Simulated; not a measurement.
Computed results, one entry a study. Some values are withheld and marked by numbers in brackets.

```cif
data_mo
_symmetry_space_group_name_H-M 'P 1'
_symmetry_Int_Tables_number 1
_cell_length_a 13.5030
_cell_length_b 13.2500
_cell_length_c 2.6573
_cell_angle_alpha 90.000
_cell_angle_beta 90.000
_cell_angle_gamma 90.000
_cell_volume 475.43
loop_
_atom_site_label
_atom_site_type_symbol
_atom_site_fract_x
_atom_site_fract_y
_atom_site_fract_z
_atom_site_occupancy
Mo1 Mo 0.41588 0.45064 0.00907 1
Mo2 Mo 0.58166 0.73374 0.01226 1
Mo3 Mo 0.26195 0.36007 0.37555 1
Mo4 Mo 0.41883 0.64307 0.33416 1
Mo5 Mo 0.58119 0.35695 0.33251 1
Mo6 Mo 0.73808 0.63995 0.29112 1
Mo7 Mo 0.26004 0.54486 0.65495 1
Mo8 Mo 0.41837 0.26628 0.65440 1
Mo9 Mo 0.58415 0.54938 0.65759 1
Mo10 Mo 0.73998 0.45516 0.01172 1
_calc_subject 'Mo wire along [111], 10 atoms a period: bands along the axis'
_calc_method 'DFT PBE, plane waves, PAW; relaxation of a wire's period; PAW set soft_1 (and 1 further level or step)'
_calc_program 'unnamed code'
_calc_settings_of_one_run 'cutoff 420 eV, 1×1×30 k-mesh, Fermi-Dirac occupations, smearing width 0.05 eV, PAW set soft 1'
_calc_cost '2 runs, 2.5 min in all on 4 threads of Arm Neoverse V2, shared host (the runs of this entry)'
_calc_notes 'Values taken over the cell’s volume include its vacuum.'
_calc_cell_length_pbe '2.657 Å'
_calc_ballistic_conductance_by_band_crossings_a_lower_bound_pbe '[1]'
```

**Question.** What are the withheld values?

[1] ballistic conductance by band crossings, a lower bound, PBE (Mo wire along [111], 10 atoms a period): 11 G₀. Under PBE the cell's length is 2.66 Å, and the bands cross the Fermi level 11 times between Γ and Z, which gives a perfect wire at least 11 G₀ (opposite crossings within one step of the path cancel in such a count).

[Logs are printed without paths, hosts, clocks, repeated set-up lines and the standing remarks that a program may print on its own settings, such as how far it seeks lower states.]

[Hosts, paths, dates, database ids (printed as entryN), source tags and the programs' standing remarks are cut or masked in the printed files.]
